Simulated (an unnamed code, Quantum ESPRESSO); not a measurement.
# honeycomb SbBi, 1 layer in an electric field, part 6 of 6

Aim: how honeycomb SbBi, 1 layer screens a field along its normal, and what the field does to its bands.

Quantum ESPRESSO 7.5; plane-wave DFT, PBE, GBRV ultrasoft pseudopotentials; geometry and cross-check by the unnamed code with PAW datasets.

So far. Step 14 (Valence density): The density integrates to 30.000 electrons, as the 30 of the input ask. Step 19 (The same in the unnamed code: field 0.1 V/Å): At 0.1 V/Å the unnamed code's dipole is -0.0097 e Å against -0.0098 from pw.x.

## 22. Self-consistent run, with eopreg = 0.01

A sensitivity test on the input.

Level of this step: plane-wave DFT, PBE, GBRV ultrasoft pseudopotentials (Quantum ESPRESSO 7.5).

File f1.w0.in:

```
&control
  prefix = 'f1.w0'
  outdir = './out'
  pseudo_dir = './pseudo'
  calculation = 'scf'
  tprnfor = .true.
  tefield = .true.
  dipfield = .true.
/
&system
  ibrav = 0
  nat = 2
  ntyp = 2
  ecutwfc = 40
  ecutrho = 200
  occupations = 'smearing'
  smearing = 'fd'
  degauss = 0.004
  edir = 3
  emaxpos = 0.97
  eopreg = 0.01
  eamp = 0.00194469
/
&electrons
  conv_thr = 1e-09
  mixing_beta = 0.4
  electron_maxstep = 120
  mixing_mode = 'plain'
/
ATOMIC_SPECIES
  Bi  208.9804  bi_pbe_v1.uspp.F.UPF
  Sb  121.7600  sb_pbe_v1.4.uspp.F.UPF
CELL_PARAMETERS angstrom
  4.24584610211086 0.00000000000000 0.00000000000000
  -2.12292305105543 3.67701058498714 -0.00000000000000
  0.00000000000000 -0.00000000000000 18.69000000000000
ATOMIC_POSITIONS crystal
  Bi  0.666666666667 0.333333333333 0.455208835137
  Sb  0.333333333333 0.666666666667 0.544791164863
K_POINTS automatic
  6 6 1 0 0 0
```

The run is started by

```bash
> OMP_NUM_THREADS=1 mpirun -n 2 pw.x -nk 2 -in f1.w0.in > f1.w0.out
```

The program printed:

```text
[banner, memory and clock lines left out]
Program PWSCF v.7.5 starts
[citation notice left out]

[...]
bravais-lattice index     =            0
     lattice parameter (alat)  =       8.0235  a.u.
     unit-cell volume          =    1969.0876 (a.u.)^3
     number of atoms/cell      =            2
     number of atomic types    =            2
     number of electrons       =        30.00
     number of Kohn-Sham states=           19
     kinetic-energy cutoff     =      40.0000  Ry
     charge density cutoff     =     200.0000  Ry
     scf convergence threshold =      1.0E-09
     mixing beta               =       0.4000
     number of iterations used =            8  plain     mixing
     Exchange-correlation=  SLA  PW   PBX  PBC
                           (   1   4   3   4   0   0   0)

[...]
PseudoPot. # 1 for Bi read from file:
     ./pseudo/bi_pbe_v1.uspp.F.UPF
     Pseudo is Ultrasoft + core correction, Zval = 15.0
     Generated by new atomic code, or converted to UPF format
     Using radial grid of  899 points,  6 beta functions with:
                l(1) =   0
                l(2) =   0
                l(3) =   1
                l(4) =   1
                l(5) =   2
                l(6) =   2
     Q(r) pseudized with  6 coefficients,  rinner =    1.000   1.000   1.000
                                                       1.000   1.000

     PseudoPot. # 2 for Sb read from file:
     ./pseudo/sb_pbe_v1.4.uspp.F.UPF
     Pseudo is Ultrasoft + core correction, Zval = 15.0
     Generated by new atomic code, or converted to UPF format
     Using radial grid of  891 points,  6 beta functions with:
                l(1) =   0
                l(2) =   0
                l(3) =   1
                l(4) =   1
                l(5) =   2
                l(6) =   2
     Q(r) pseudized with  8 coefficients,  rinner =    1.350   1.350   1.350
                                                       1.350   1.350

     atomic species   valence    mass     pseudopotential
     Bi               15.00   208.98040     Bi( 1.00)
     Sb               15.00   121.76000     Sb( 1.00)

     No symmetry found

[...]
number of k points=    20  Fermi-Dirac smearing, width (Ry)=  0.0040
[...]
Dense  grid:    93915 G-vectors     FFT dimensions: (  40,  40, 160)

     Smooth grid:    67217 G-vectors     FFT dimensions: (  36,  36, 144)

     Check: negative core charge=   -0.000004

     Initial potential from superposition of free atoms

     starting charge      27.9999, renormalised to      30.0000

     negative rho (up, down):  4.852E-02 0.000E+00

     Adding external electric field

     Computed dipole along edir(3) :
        Dipole               -0.0000 Ry au,         -0.0001 Debye
        Dipole field         -0.0000 Ry au,

        E field amplitude [Ha a.u.]:  1.9447E-03
        Potential amp.        0.1360 Ry
        Total length         34.9658 bohr

     Starting wfcs are   18 randomized atomic wfcs +    1 random wfcs

     Self-consistent Calculation

     iteration #  1     ecut=    40.00 Ry     beta= 0.40
     Davidson diagonalization with overlap
     ethr =  1.00E-02,  avg # of iterations =  9.2

     negative rho (up, down):  4.365E-02 0.000E+00

     Adding external electric field

     Computed dipole along edir(3) :
        Dipole                0.3077 Ry au,          0.7820 Debye
        Dipole field          0.0020 Ry au,

        E field amplitude [Ha a.u.]:  1.9447E-03
        Potential amp.       -0.0013 Ry
        Total length         34.9658 bohr

     total energy              =    -369.96812624 Ry
     estimated scf accuracy    <       1.90647481 Ry

     iteration #  2     ecut=    40.00 Ry     beta= 0.40
[...]
negative rho (up, down):  4.363E-02 0.000E+00

[...]
Dipole               -0.6316 Ry au,         -1.6053 Debye
[...]
E field amplitude [Ha a.u.]:  1.9447E-03
[...]
total energy              =    -370.11874556 Ry
     estimated scf accuracy    <       0.25689825 Ry

     iteration #  3     ecut=    40.00 Ry     beta= 0.40
[...]
negative rho (up, down):  4.434E-02 0.000E+00

[...]
Dipole                0.0506 Ry au,          0.1287 Debye
[...]
E field amplitude [Ha a.u.]:  1.9447E-03
[...]
total energy              =    -370.10001492 Ry
     estimated scf accuracy    <       1.03091715 Ry

     iteration #  4     ecut=    40.00 Ry     beta= 0.40
[...]
negative rho (up, down):  4.546E-02 0.000E+00

[...]
Dipole                0.0072 Ry au,          0.0184 Debye
[...]
E field amplitude [Ha a.u.]:  1.9447E-03
[...]
total energy              =    -370.20564482 Ry
     estimated scf accuracy    <       0.00815535 Ry

     iteration #  5     ecut=    40.00 Ry     beta= 0.40
[...]
negative rho (up, down):  4.629E-02 0.000E+00

[...]
Dipole               -0.0326 Ry au,         -0.0830 Debye
[...]
E field amplitude [Ha a.u.]:  1.9447E-03
[...]
total energy              =    -370.20661912 Ry
     estimated scf accuracy    <       0.00185282 Ry

     iteration #  6     ecut=    40.00 Ry     beta= 0.40
[...]
negative rho (up, down):  4.655E-02 0.000E+00

[...]
Dipole               -0.0196 Ry au,         -0.0497 Debye
[...]
E field amplitude [Ha a.u.]:  1.9447E-03
[...]
total energy              =    -370.20684720 Ry
     estimated scf accuracy    <       0.00057523 Ry

[...]
iteration # 10     ecut=    40.00 Ry     beta= 0.40
[...]
negative rho (up, down):  4.655E-02 0.000E+00

[...]
Dipole               -0.0186 Ry au,         -0.0473 Debye
[...]
E field amplitude [Ha a.u.]:  1.9447E-03
[...]
total energy              =    -370.20691490 Ry
     estimated scf accuracy    <       0.00000012 Ry

     iteration # 11     ecut=    40.00 Ry     beta= 0.40
[...]
negative rho (up, down):  4.655E-02 0.000E+00

[...]
Dipole               -0.0186 Ry au,         -0.0472 Debye
[...]
E field amplitude [Ha a.u.]:  1.9447E-03
[...]
total energy              =    -370.20691493 Ry
     estimated scf accuracy    <       0.00000002 Ry

     iteration # 12     ecut=    40.00 Ry     beta= 0.40
[...]
negative rho (up, down):  4.655E-02 0.000E+00

[...]
Dipole               -0.0186 Ry au,         -0.0472 Debye
[...]
E field amplitude [Ha a.u.]:  1.9447E-03
[...]
total energy              =    -370.20691494 Ry
     estimated scf accuracy    <          1.5E-09 Ry

     iteration # 13     ecut=    40.00 Ry     beta= 0.40
[...]
negative rho (up, down):  4.655E-02 0.000E+00

[...]
Dipole               -0.0186 Ry au,         -0.0473 Debye
[...]
E field amplitude [Ha a.u.]:  1.9447E-03
[...]
End of self-consistent calculation

          k = 0.0000 0.0000 0.0000 (  8291 PWs)   bands (ev):

   -29.7737 -29.7737 -29.7388 -29.7388 -29.7239 -23.6712 -23.6712 -23.6348
   -23.6348 -23.6274 -13.1990  -8.4618  -1.9327  -1.3242  -1.3242  -0.3712
     1.3662   1.3662   2.1661

          k = 0.0000 0.1925 0.0000 (  8376 PWs)   bands (ev):

   -29.7736 -29.7723 -29.7391 -29.7388 -29.7231 -23.6735 -23.6668 -23.6380
   -23.6354 -23.6247 -12.9497  -8.5345  -3.0292  -1.8768  -1.8296   0.1768
     1.5005   1.7914   2.5163

[...]
the Fermi energy is    -0.8319 ev

!    total energy              =    -370.20691494 Ry
     estimated scf accuracy    <          1.5E-10 Ry
     smearing contrib. (-TS)   =      -0.00000104 Ry
     internal energy E=F+TS    =    -370.20691389 Ry

     The total energy is F=E-TS. E is the sum of the following terms:
     one-electron contribution =    -946.59394489 Ry
     hartree contribution      =     478.88857514 Ry
     xc contribution           =    -108.59493975 Ry
     ewald contribution        =     206.09332106 Ry
     electric field correction =       0.00007454 Ry

     convergence has been achieved in  13 iterations

     negative rho (up, down):  4.655E-02 0.000E+00

     Forces acting on atoms (cartesian axes, Ry/au):

     atom    1 type  1   force =    -0.00000003   -0.00000002   -0.00054620
     atom    2 type  2   force =     0.00000003    0.00000002    0.00054620

     Total force =     0.000772     Total SCF correction =     0.000070

[...]
```

Beside the run it was changed from:

```tsv
quantity	this run	unchanged run	difference
dipole along the normal (e·Å)	-0.009848	-0.009848	0
free energy (eV)	-5036.922	-5036.922	0
SCF iterations	13	9
```

The free energy moves by +0 meV an atom.

This run starts from superposed atoms, the unchanged one from a saved density, so their iteration counts don't compare.

The physical values in this table stay within 0.05 %.

## 23. A check by hand

α = Δp/E = (-0.00985 − (-0.04995)) e Å / 0.1 V/Å = 0.4010 e Å²/V; times e/(4πε₀) = 14.40 V Å this is 5.774 Å³. With A = 15.612 Å², 4πα/A = 4.648 Å.

## 24. Results

```json
{
 "polarisability along the normal, a cell": "5.78 Å³",
 "sheet polarisability 4πα/A": "4.65 Å",
 "dipole without a field": "-0.0499 e·Å",
 "Kohn-Sham ionisation potential, upper face": "4.81 eV",
 "gap along the path at 0 V/Å": "0.96 eV",
 "gap along the path at 0.2 V/Å": "0.95 eV",
 "gap along the path at -0.2 V/Å": "0.97 eV"
}
```

**Reading.** The sheet answers a field with a polarisability of 5.78 Å³ a cell, or 4πα/A = 4.65 Å (PBE, GBRV ultrasoft). In pw.x the dipole follows the field linearly over the range tried. A perfect conductor 4.65 Å thick would screen alike; the outer atoms lie 1.67 Å apart. At 0.1 V/Å the sheet takes 0.465 eV off the potential drop. At 0.2 V/Å the gap along the path goes from 0.96 to 0.95 eV. Quantum ESPRESSO and the unnamed code give 5.775 and 5.773 Å³ for the polarisability (pw.x from 0 and 0.1 V/Å, the unnamed code from ±0.1 V/Å), which agree. The ions stay at their zero-field places, so this is the electrons' response alone. Semilocal gaps are too small, and in strong fields empty levels can belong to the vacuum. Spin-orbit coupling is left out; depending on the atoms that carry the levels of interest, it can split and shift them by tenths of an eV to an eV or more.

[Logs are printed without paths, hosts, clocks, repeated set-up lines and the standing remarks that a program may print on its own settings, such as how far it seeks lower states.]

[Hosts, paths, dates, database ids (printed as entryN), source tags and the programs' standing remarks are cut or masked in the printed files.]

[Maps of the electrostatic potential energy from the unnamed code leave out the sawtooth potential of an applied field or a dipole correction, so their vacuum need not be flat; planar profiles and work functions include it.]
